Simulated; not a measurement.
Computed results, one entry a study.

```xyz
4
Lattice="4.268 0.000 0.000 -2.134 3.696 0.000 0.000 0.000 7.027" Properties=species:S:1:pos:R:3 pbc="T T T" subject="SnGe (model cell, started as wurtzite): from the cell to its phonons" method="DFT LDA, scalar-relativistic, plane waves, PAW" program="unnamed code" settings_of_one_run="cutoff 420 eV, 12×12×6 k-mesh, 2×2×1 q-mesh, Methfessel-Paxton occupations, smearing width 0.15 eV" cost="4 runs, 7.8 min in all on 4 threads of Arm Neoverse V2, shared host (the runs of this entry)" notes="The structure was built from a prototype and need not be the compound’s stable phase. The q mesh is too sparse to interpolate, so only the solved wavevectors are given. Where the functional closes the gap at Γ, the partly filled states at that one point of a Γ-centred mesh soften the zone-centre modes by up to a few per cent. With no gap, or one that is small against the smearing, the frequencies hang on the k mesh and the smearing, most of all near Kohn anomalies. Spin-orbit coupling is left out, which can matter for the heavy elements here. The starting cell was built on a prototype and not taken from a measurement, so the phase need not exist. These are harmonic frequencies at zero temperature: anharmonic shifts, linewidths and thermal expansion are left out." space_group_after_relaxation_within_0p01_a="P6_3mc" volume_per_atom="27.7 Å³" electronic_character="no gap on this mesh" highest_optical_mode_at_the_zone_centre_no_lo_to_term="238 cm⁻¹" lowest_optical_zone_centre_mode="37.0 cm⁻¹" lowest_mode_on_the_q_mesh_acoustic_modes_at_gamma_apart="37.0 cm⁻¹" imaginary_modes_on_the_2x2x1_q_mesh="none"
Ge    0.000    2.464    0.002
Ge    2.134    1.232    3.515
Sn    0.000    2.464    2.633
Sn    2.134    1.232    6.147
```

[Logs are printed without paths, hosts, clocks, repeated set-up lines and the standing remarks that a program may print on its own settings, such as how far it seeks lower states.]

[Hosts, paths, dates, database ids (printed as entryN), source tags and the programs' standing remarks are cut or masked in the printed files.]
